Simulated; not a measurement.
# Simulated STM of Cr monolayer on Ni(100), started antiferromagnetic, part 2 of 5

Aim: Tersoff-Hamann images and vacuum spectra of Cr monolayer on Ni(100), started antiferromagnetic.

Plane-wave DFT, PBE, built-in PAW (the session's first sound run).

So far, work function, upper face (eV): step 2 (relaxing the slab) 4.91.

## 3. Band densities for the images

This step: plane-wave DFT, PBE, built-in PAW; Tersoff-Hamann images.

In the Tersoff-Hamann model the current follows the density of the states between the Fermi level and the bias, at the tip's place. That density is a faint tail, so the mesh is dense, empty bands are added and converged tightly, and narrow windows give the spectrum.

input.yaml reads:

```yaml
crystal:
  lattice:
    - [3.52, 0.0, 0.0]
    - [0.0, 3.52, 0.0]
    - [0.0, 0.0, 24.04]
  atoms:
    - { symbol: Ni, position: [0.0, 0.0, 0.353577371], spin: 0.7 }
    - { symbol: Ni, position: [0.5, 0.5, 0.353577371], spin: 0.7 }
    - { symbol: Ni, position: [0.0, 0.5, 0.4267886855], spin: 0.7 }
    - { symbol: Ni, position: [0.5, 0.0, 0.4267886855], spin: 0.7 }
    - { symbol: Ni, position: [0.0, 0.0, 0.499846833], spin: 0.7 }
    - { symbol: Ni, position: [0.5, 0.5, 0.5002163876], spin: 0.7 }
    - { symbol: Ni, position: [0.0, 0.5, 0.573732524], spin: 0.7 }
    - { symbol: Ni, position: [0.5, 0.0, 0.573732524], spin: 0.7 }
    - { symbol: Cr, position: [0.0, 0.0, 0.6508383904], spin: 3.0 }
    - { symbol: Cr, position: [0.5, 0.5, 0.6510813082], spin: -3.0 }
magnetization:
  spin_polarized: true
kpoints:
  mp_grid: { grid: [18, 18, 1] }
hamiltonian:
  xc: pbe
scf:
  occupations: { method: fermi_dirac, width: 0.05 }
  convergence: { dr2_threshold: 1.0e-09 }
  n_extra_bands: 22
efield:
  axis: 3
  dipole_correction: true
  ramp_position: 0.97
  ramp_width: 0.06
output:
  band_densities:
    - { e_range: [-0.2, 0] }
    - { e_range: [-0.7, 0] }
    - { e_range: [-1.5, 0] }
    - { e_range: [0, 0.2] }
    - { e_range: [0, 0.7] }
    - { e_range: [0, 1.5] }
    - { e_range: [-2.0, -1.8] }
    - { e_range: [-1.8, -1.6] }
    - { e_range: [-1.6, -1.4] }
    - { e_range: [-1.4, -1.2] }
    - { e_range: [-1.2, -1.0] }
    - { e_range: [-1.0, -0.8] }
    - { e_range: [-0.8, -0.6] }
    - { e_range: [-0.6, -0.4] }
    - { e_range: [-0.4, -0.2] }
    - { e_range: [0.2, 0.4] }
    - { e_range: [0.4, 0.6] }
    - { e_range: [0.6, 0.8] }
    - { e_range: [0.8, 1.0] }
    - { e_range: [1.0, 1.2] }
    - { e_range: [1.2, 1.4] }
    - { e_range: [1.4, 1.6] }
    - { e_range: [1.6, 1.8] }
    - { e_range: [1.8, 2.0] }
  band_residual_tolerance: 0.0001
  dos: { projected: true, e_range: [-5, 4] }
  write_potential: true
  write_density: true
  volumetric_format: npy
```

On the command line:

```
$ dft run input.yaml --threads 4 --pin off --max-ram 12288MiB --backend cpu --events-out ev --progress --plain --runs-dir out
```

Numbers of over 12 decimals in the logs are rounded to 6 here.

What it wrote:

```text
Warning: the band count 108 (scf.n_extra_bands) hosts the net moment |M| = 5.6000 μB (N_el = 172) but caps the reachable moment at 2·n_bands − N_el = 44.0000 μB, below the 111 bands that the automatic rule leaves for it — a moment growing past the seed, or the majority channel's smearing tail, pins there with fewer empty majority states than that count leaves; raise or omit scf.n_extra_bands unless the cap is intended
[...]
Crystal: 10 atoms, lattice volume = 297.865 Å³
Basis set: ecut = 420 eV, 5829 PW (Γ)
Bands: 108, of which v1, the nominal top of the filled ones, is band 86 counted from 1 (85 counted from 0)
Symmetry: 8 space group operations
k-points: 55 of 324
[...]
Starting moments: Σ|m| = 11.6 μB on 10 of 10 sites
[...]
SCF iter   1: F=—  HF=-53462.545654 eV  |F-HF|=—  |Δ(HF+E_count)|=         —  Δρ=3.75e-2 (↑3.37e-2 ↓3.75e-2)  dr2=4.14e1  dr2_m=6.26e-1  M=5.552 μB ∫|m|=10.319 μB  β_m=1.00  ethr=3.10e-3  p=0.000 e·Å  D=1.34e-6 V/Å  ΔV_dip=-0.00 eV  dr2_dipole=5.83e0  V_vac-E_F(+/−)=6.94/6.94 eV  ⟨swp⟩=8.1  Hψ=55321  notcnv=0  defer=478
[...]
SCF iter  19: F=-53469.128168 eV  HF=-53469.128168 eV  |F-HF|=5.09e-11  |Δ(HF+E_count)|=  2.55e-10  Δρ=1.71e-7 (↑9.07e-8 ↓1.71e-7)  dr2=2.25e-10  dr2_m=2.02e-11  M=4.912 μB ∫|m|=10.974 μB  ethr=1.00e-12  p=-0.002 e·Å  D=-9.67e-4 V/Å  ΔV_dip=0.02 eV  dr2_dipole=6.42e-11  V_vac-E_F(+/−)=4.93/4.91 eV  ⟨swp⟩=14.6  Hψ=56098  notcnv=0
SCF 1 converged in 19 iterations: F = -53469.128168 eV  dr2 = 2.25e-10
[...]
SCF converged after 19 iterations
Magnetization: 4.9117 μB (88.4558 up, 83.5442 down)
Absolute magnetization: 10.9784 μB (∫|ρ↑−ρ↓|, with the PAW one-centre terms)
[...]
Per-site moments (μB) at R_I (Å): [(0.803870, 1.026719), (0.750593, 1.026719), (0.718229, 1.025646), (0.718229, 1.025646), (0.626555, 1.025646), (0.641273, 1.026726), (0.418891, 1.026719), (0.418891, 1.026719), (2.543745, 1.026722), (-2.462916, 1.026722)]
Free energy (F): -53469.128168 eV
[...]
Internal energy: -53469.004027 eV  (E = F + TS)
E sigma→0 (E₀):  -53469.066098 eV
Entropy (-TS):   -0.124141 eV (-12.414 meV/atom)
Fermi energy:    3.824983 eV
Dipole field:    D = -0.000958 V/Å  (p = -0.001577 e·Å, saw-weighted, corrected)
Work function:   Φ+ = 4.9305 eV   Φ− = 4.9075 eV
[...]
--- Band table (eV; the first three rows and the last of 110) ---
  k-point 0 ↑: bands = [... 82 lower, 3.3393, 3.3444, 3.3957, 3.5586, 3.5907, 3.5907, 3.6117, 4.0841, ... 18 higher]
  k-point 1 ↑: bands = [... 82 lower, 3.2950, 3.3358, 3.3593, 3.5042, 3.5442, 3.5711, 3.6482, 4.1374, ... 18 higher]
  k-point 2 ↑: bands = [... 82 lower, 3.2805, 3.2886, 3.3126, 3.4237, 3.4535, 3.4950, 3.6935, 4.2450, ... 18 higher]
  k-point 54 ↓: bands = [... 82 lower, 3.9897, 3.9897, 4.0406, 4.0914, 4.1834, 4.1834, 4.3040, 5.1198, ... 18 higher]
--- Band densities, each state counted as filled ---
  window                                       electrons  max residual (eV)  cut levels
  e_range: [-0.2, 0]                 0.820988 + 2.354938             5.0e-6           0
  e_range: [-0.7, 0]                 6.324074 + 9.179012             5.0e-6           0
  e_range: [-1.5, 0]               18.104938 + 18.972222             5.0e-6           0
  e_range: [0, 0.2]                  0.277778 + 2.521605             8.9e-6           0
  e_range: [0, 0.7]                  1.459877 + 5.725309             4.8e-5           0
  e_range: [0, 1.5]                  3.416667 + 7.891975             4.8e-5           0
  e_range: [-2, -1.8]                2.555556 + 2.012346             2.8e-6           0
  e_range: [-1.8, -1.6]              2.067901 + 2.679012             2.8e-6           0
  e_range: [-1.6, -1.4]              2.478395 + 2.777778             2.8e-6           0
  e_range: [-1.4, -1.2]              2.641975 + 1.885802             2.7e-6           0
  e_range: [-1.2, -1]                3.317901 + 2.537037             2.8e-6           0
  e_range: [-1, -0.8]                3.061728 + 2.654321             2.8e-6           0
  e_range: [-0.8, -0.6]              3.675926 + 2.641975             2.8e-6           0
  e_range: [-0.6, -0.4]              2.104938 + 2.901235             2.7e-6           0
  e_range: [-0.4, -0.2]              1.194444 + 2.645062             2.8e-6           0
  e_range: [0.2, 0.4]                0.466049 + 2.246914             1.2e-5           0
  e_range: [0.4, 0.6]                0.493827 + 0.608025             4.4e-5           0
  e_range: [0.6, 0.8]                0.361111 + 0.663580             4.8e-5           0
  e_range: [0.8, 1]                  0.459877 + 0.481481             4.0e-5           0
  e_range: [1, 1.2]                  0.635802 + 0.308642             3.5e-5           0
  e_range: [1.2, 1.4]                0.438272 + 0.740741             3.2e-5           0
  e_range: [1.4, 1.6]                0.660494 + 0.589506             1.2e-5           0
  e_range: [1.6, 1.8]                0.620370 + 0.654321             4.1e-5           0
  e_range: [1.8, 2]                  0.993827 + 0.537037             4.3e-5           0
```

The job ended after 4.9 min (4 threads of Arm Neoverse V1, shared host; peak memory 3.6 GiB).

This step gave:

| Quantity | Value |
| --- | --- |
| energy at zero smearing | -53469.0661 eV |
| total moment | 4.912 μB |
| work function, upper face | 4.931 eV |
| work function, lower face | 4.907 eV |
| dipole along the normal | -0.001577 e·Å |
| decay constant at -0.2 V | 1.151 Å⁻¹ |
| decay constant at -0.7 V | 1.187 Å⁻¹ |
| decay constant at -1.5 V | 1.209 Å⁻¹ |
| decay constant at +0.2 V | 1.172 Å⁻¹ |
| decay constant at +0.7 V | 1.115 Å⁻¹ |
| decay constant at +1.5 V | 1.130 Å⁻¹ |
| step between the vacuum levels | 0.02302 eV |

Tip height over the top atom over a1 and a2. Constant current at the density 8.607e-04 e/Å^3, sample bias +1.5 V.

Values in Å, 12 rows by 16 columns, each cell a mean:
```
3.014 3.012 3.007 3.000 2.990 2.981 2.970 2.965 2.963 2.966 2.974 2.983 2.994 3.002 3.009 3.012
3.006 3.006 3.004 3.000 2.995 2.990 2.984 2.981 2.980 2.981 2.986 2.991 2.998 3.001 3.005 3.006
2.994 2.996 2.998 3.000 3.002 3.002 3.003 3.003 3.003 3.003 3.002 3.002 3.001 2.999 2.997 2.995
2.980 2.982 2.990 2.998 3.007 3.014 3.020 3.023 3.024 3.023 3.018 3.013 3.003 2.995 2.987 2.982
2.966 2.970 2.982 2.995 3.011 3.022 3.032 3.038 3.040 3.037 3.029 3.020 3.004 2.991 2.977 2.969
2.959 2.964 2.978 2.993 3.013 3.026 3.038 3.045 3.046 3.044 3.034 3.022 3.005 2.989 2.972 2.962
2.962 2.966 2.979 2.994 3.012 3.024 3.036 3.042 3.044 3.041 3.032 3.021 3.005 2.990 2.973 2.964
2.972 2.976 2.986 2.996 3.009 3.019 3.027 3.031 3.033 3.030 3.024 3.017 3.004 2.993 2.981 2.975
2.987 2.989 2.994 2.999 3.005 3.009 3.012 3.014 3.014 3.013 3.011 3.008 3.003 2.998 2.992 2.988
3.001 3.001 3.001 3.000 2.999 2.996 2.993 2.992 2.991 2.992 2.994 2.997 2.999 3.001 3.001 3.001
3.011 3.009 3.006 3.001 2.992 2.985 2.976 2.972 2.970 2.973 2.979 2.987 2.996 3.002 3.008 3.010
3.015 3.013 3.007 3.000 2.988 2.979 2.967 2.961 2.959 2.962 2.972 2.981 2.993 3.002 3.010 3.014
```
Columns: a1 from 0 to 0.958; rows upwards: a2 from 0 to 0.958.

Tip height over the top atom over a1 and a2. Constant current at the density 9.083e-06 e/Å^3, sample bias +1.5 V, tip polarisation 0.4 along the up spin.

Ten even steps from '0' (4.964 Å) to '9' (5.038 Å):
```
999987765544444556778999
999887765444444456778899
998877655443334455677889
888776654433333445667788
777766544332223344566777
777665443322222334456677
666554432221112223445566
555544322111111122344555
554443321110001112334445
444433221100000112233444
444332211000000011223344
444332211000000011223344
444332211000000011223344
444433221100000112233444
554443321110001112334445
555544322111111122344555
666554432221112223445566
777665443322222334456677
777766544332223344566777
888776654433333445667788
998877655443334455677889
999887765444444456778899
999987765544444556778999
999987765544444556778999
```
Columns: a1 from 0 to 0.958; rows upwards: a2 from 0 to 0.958.

Tip height over the top atom over a1 and a2. Constant current at the density 8.574e-05 e/Å^3, sample bias -0.2 V, tip polarisation 0.4 along the up spin.

Values in Å, 12 rows by 16 columns, each cell a mean:
```
3.017 3.017 3.017 3.016 3.012 3.006 2.999 2.994 2.992 2.995 3.002 3.008 3.014 3.016 3.017 3.017
3.017 3.017 3.017 3.015 3.010 3.005 2.997 2.993 2.992 2.994 3.000 3.006 3.013 3.016 3.017 3.017
3.014 3.014 3.013 3.011 3.006 3.001 2.994 2.990 2.988 2.991 2.997 3.003 3.008 3.012 3.014 3.014
3.007 3.007 3.006 3.004 2.999 2.994 2.987 2.983 2.982 2.984 2.990 2.996 3.001 3.004 3.006 3.007
2.998 2.998 2.997 2.995 2.991 2.986 2.980 2.976 2.975 2.977 2.982 2.987 2.993 2.996 2.997 2.998
2.992 2.992 2.992 2.990 2.986 2.981 2.975 2.971 2.970 2.972 2.978 2.982 2.988 2.991 2.992 2.993
2.995 2.995 2.994 2.992 2.988 2.983 2.977 2.973 2.972 2.974 2.979 2.984 2.990 2.993 2.994 2.994
3.002 3.002 3.001 2.999 2.995 2.990 2.983 2.979 2.978 2.980 2.986 2.991 2.997 3.000 3.002 3.002
3.011 3.011 3.010 3.008 3.003 2.998 2.991 2.987 2.985 2.988 2.994 2.999 3.005 3.008 3.010 3.011
3.016 3.016 3.016 3.014 3.009 3.003 2.996 2.992 2.990 2.993 2.999 3.005 3.011 3.014 3.016 3.016
3.017 3.017 3.017 3.016 3.011 3.006 2.998 2.994 2.992 2.995 3.001 3.007 3.013 3.016 3.017 3.017
3.016 3.017 3.017 3.016 3.012 3.006 2.999 2.994 2.992 2.995 3.002 3.008 3.014 3.016 3.017 3.017
```
Columns: a1 from 0 to 0.958; rows upwards: a2 from 0 to 0.958.

Tip height over the top atom over a1 and a2. Constant current at the density 9.108e-04 e/Å^3, sample bias -0.7 V.

Ten even steps from '_' (2.993 Å) to '@' (3.014 Å):
```
@@@@@@%%##**==--::..__________..::--==**##%%@@@@
@@@@%%%%##++==--::..__________..::--==++##%%%%@@
%%%%%%##**++==--::..__________..::--==++**##%%%%
######**++==--::::....______....::::--==++**####
****++++====--::::..............::::--====++++**
========----::::::..............::::::----======
--------::::::::::::::::::::::::::::::::::------
::::::::::::::::::::::::::::::::::::::::::::::::
..............::::::::::--::::::::::............
________......::::::----------::::::......______
__________....::::::----------::::::....________
__________....::::--------------::::....________
__________....::::::----------::::::....________
________......::::::----------::::::......______
..............::::::::::--::::::::::............
::::::::::::::::::::::::::::::::::::::::::::::::
--------::::::::::::::::::::::::::::::::::------
========----::::::..............::::::----======
****++++====--::::..............::::--====++++**
######**++==--::::....______....::::--==++**####
%%%%%%##**++==--::..__________..::--==++**##%%%%
@@@@%%%%##++==--::..__________..::--==++##%%%%@@
@@@@@@%%##**==--::..__________..::--==**##%%@@@@
@@@@@@%%##**==--::..__________..::--==**##%%@@@@
```
Columns: a1 from 0 to 0.958; rows upwards: a2 from 0 to 0.958.

Density over a1 and a2. Constant height 5 Å over the top atom, sample bias +1.5 V, tip polarisation 0.4 along the up spin.

Ten even steps from '_' (8.38 × 1e-6 e/Å³) to '@' (9.93 × 1e-6 e/Å³):
```
@@@@@@@@%%##****++======--======++****##%%@@@@@@
@@@@@@%%%%##**++++====------====++++**##%%%%@@@@
@@@@%%%%####**++====----------====++**####%%%%@@
%%%%%%####**++++==--------------==++++**####%%%%
########**++++==----::::::::::----==++++**######
##******++++==----::::::::::::::----==++++******
****++++++==----::::..........::::----==++++++**
++++++====----::::..............::::----====++++
========----::::....__________....::::----======
======----::::....______________....::::----====
====------::::....______________....::::------==
----------::::....______________....::::--------
====------::::....______________....::::------==
======----::::....______________....::::----====
========----::::....__________....::::----======
++++++====----::::..............::::----====++++
****++++++==----::::..........::::----==++++++**
##******++++==----::::::::::::::----==++++******
########**++++==----::::::::::----==++++**######
%%%%%%####**++++==--------------==++++**####%%%%
@@@@%%%%####**++====----------====++**####%%%%@@
@@@@@@%%%%##**++++====------====++++**##%%%%@@@@
@@@@@@@@%%##****++======--======++****##%%@@@@@@
@@@@@@@@%%####**++======--======++**####%%@@@@@@
```
Columns: a1 from 0 to 0.958; rows upwards: a2 from 0 to 0.958.

Table of local density of states 4 A over the top atom by energy, zero at the Fermi level; values in e/(Å³ eV):

| energy (eV) | mean over the cell | over the first top atom | over the second top atom | over Cr (atom 9) | over Ni (atom 7) |
| --- | --- | --- | --- | --- | --- |
| -1.90 | 4.8e-6 | 3.7e-6 | 5.2e-6 | 3.7e-6 | 5.1e-6 |
| -1.70 | 8.9e-6 | 9.5e-6 | 7.2e-6 | 9.5e-6 | 9.3e-6 |
| -1.50 | 1.1e-5 | 1.0e-5 | 1.1e-5 | 1.0e-5 | 1.2e-5 |
| -1.30 | 2.2e-5 | 1.9e-5 | 2.3e-5 | 1.9e-5 | 2.3e-5 |
| -1.10 | 2.9e-5 | 2.7e-5 | 2.7e-5 | 2.7e-5 | 3.1e-5 |
| -0.90 | 3.8e-5 | 3.5e-5 | 3.7e-5 | 3.5e-5 | 4.0e-5 |
| -0.70 | 8.5e-5 | 8.5e-5 | 8.3e-5 | 8.5e-5 | 8.7e-5 |
| -0.50 | 2.0e-4 | 2.1e-4 | 2.0e-4 | 2.1e-4 | 2.0e-4 |
| -0.30 | 1.4e-4 | 1.5e-4 | 1.4e-4 | 1.5e-4 | 1.4e-4 |
| -0.10 | 5.1e-5 | 4.9e-5 | 5.3e-5 | 4.9e-5 | 5.2e-5 |
| 0.10 | 3.2e-5 | 3.1e-5 | 3.3e-5 | 3.1e-5 | 3.2e-5 |
| 0.30 | 7.1e-5 | 7.3e-5 | 7.0e-5 | 7.3e-5 | 7.1e-5 |
| 0.50 | 1.3e-4 | 1.3e-4 | 1.3e-4 | 1.3e-4 | 1.3e-4 |
| 0.70 | 9.7e-5 | 1.0e-4 | 1.0e-4 | 1.0e-4 | 9.3e-5 |
| 0.90 | 6.0e-5 | 5.5e-5 | 7.6e-5 | 5.5e-5 | 5.5e-5 |
| 1.10 | 2.8e-5 | 3.3e-5 | 2.7e-5 | 3.3e-5 | 2.6e-5 |
| 1.30 | 2.8e-5 | 2.5e-5 | 3.4e-5 | 2.5e-5 | 2.7e-5 |
| 1.50 | 3.8e-5 | 3.6e-5 | 3.7e-5 | 3.6e-5 | 4.0e-5 |
| 1.70 | 8.3e-5 | 7.6e-5 | 8.8e-5 | 7.6e-5 | 8.4e-5 |
| 1.90 | 1.1e-4 | 1.0e-4 | 1.4e-4 | 1.0e-4 | 1.1e-4 |

Table of spin polarisation of the vacuum states at 4 A by energy, zero at the Fermi level:

| energy (eV) | mean over the cell | over the first top atom | over the second top atom | over Cr (atom 9) | over Ni (atom 7) |
| --- | --- | --- | --- | --- | --- |
| -1.90 | 0.233 | 0.0457 | 0.364 | 0.0457 | 0.235 |
| -1.70 | -0.00799 | -0.0966 | 0.170 | -0.0966 | -0.0305 |
| -1.50 | -0.230 | -0.461 | -0.0635 | -0.461 | -0.213 |
| -1.30 | -0.0312 | -0.240 | 0.126 | -0.240 | -0.0221 |
| -1.10 | 0.246 | 0.0394 | 0.439 | 0.0394 | 0.251 |
| -0.90 | -0.129 | -0.183 | -0.136 | -0.183 | -0.102 |
| -0.70 | -0.162 | -0.0805 | -0.253 | -0.0805 | -0.157 |
| -0.50 | 0.329 | 0.457 | 0.199 | 0.457 | 0.326 |
| -0.30 | -0.246 | -0.0729 | -0.413 | -0.0729 | -0.252 |
| -0.10 | -0.381 | -0.243 | -0.495 | -0.243 | -0.389 |
| 0.10 | -0.114 | 0.143 | -0.353 | 0.143 | -0.116 |
| 0.30 | 0.241 | 0.432 | 0.0311 | 0.432 | 0.247 |
| 0.50 | 0.0953 | 0.428 | -0.227 | 0.428 | 0.0936 |
| 0.70 | -0.282 | 0.148 | -0.677 | 0.148 | -0.300 |
| 0.90 | -0.406 | 0.178 | -0.797 | 0.178 | -0.427 |
| 1.10 | 0.0948 | 0.581 | -0.530 | 0.581 | 0.109 |
| 1.30 | -0.343 | 0.234 | -0.824 | 0.234 | -0.300 |
| 1.50 | -0.0294 | 0.371 | -0.453 | 0.371 | -0.0161 |
| 1.70 | 0.0527 | 0.210 | -0.0378 | 0.210 | 0.0304 |
| 1.90 | 0.571 | 0.326 | 0.746 | 0.326 | 0.572 |

States from -0.7 to 0 eV. Table of planar mean of the window's density by height over the top atom:

| height over the top atom (Å) | planar mean of the window's density (e/Å³) |
| --- | --- |
| 1.50 | 0.0206 |
| 1.75 | 0.0131 |
| 2.00 | 0.00802 |
| 2.25 | 0.00477 |
| 2.50 | 0.00278 |
| 2.75 | 0.00160 |
| 3.00 | 9.1e-4 |
| 3.25 | 5.1e-4 |
| 3.50 | 2.9e-4 |
| 3.75 | 1.6e-4 |
| 4.00 | 8.9e-5 |
| 4.25 | 4.9e-5 |
| 4.50 | 2.7e-5 |
| 4.75 | 1.5e-5 |
| 5.00 | 7.9e-6 |
| 5.25 | 4.3e-6 |
| 5.50 | 2.3e-6 |
| 5.75 | 1.2e-6 |
| 6.00 | 6.7e-7 |
| 6.25 | 3.6e-7 |
| 6.50 | 1.9e-7 |
| 6.75 | 1.0e-7 |

Projected DOS per atom over height of the atomic layer and energy from the Fermi level. Layers: Ni2 Ni2 Ni2 Ni2 Cr2 from below.

Ten even steps from '0' (0.09 states/eV) to '9' (3.91 states/eV), each cell a mean:
```
00000
00001
00001
00003
00009
00004
00002
00002
11101
44432
63454
97775
96564
76764
64653
56653
34342
35462
24331
13320
02210
00100
```
Columns: height of the atomic layer (Å) from 8.5 to 15.6; rows upwards: energy from the Fermi level (eV) from -4.97 to 3.92.

(Part 2 of 5 ends here.)

[Logs are printed without paths, hosts, clocks, repeated set-up lines and the standing remarks that a program may print on its own settings, such as how far it seeks lower states.]

[Hosts, paths, dates, database ids (printed as entryN), source tags and the programs' standing remarks are cut or masked in the printed files.]
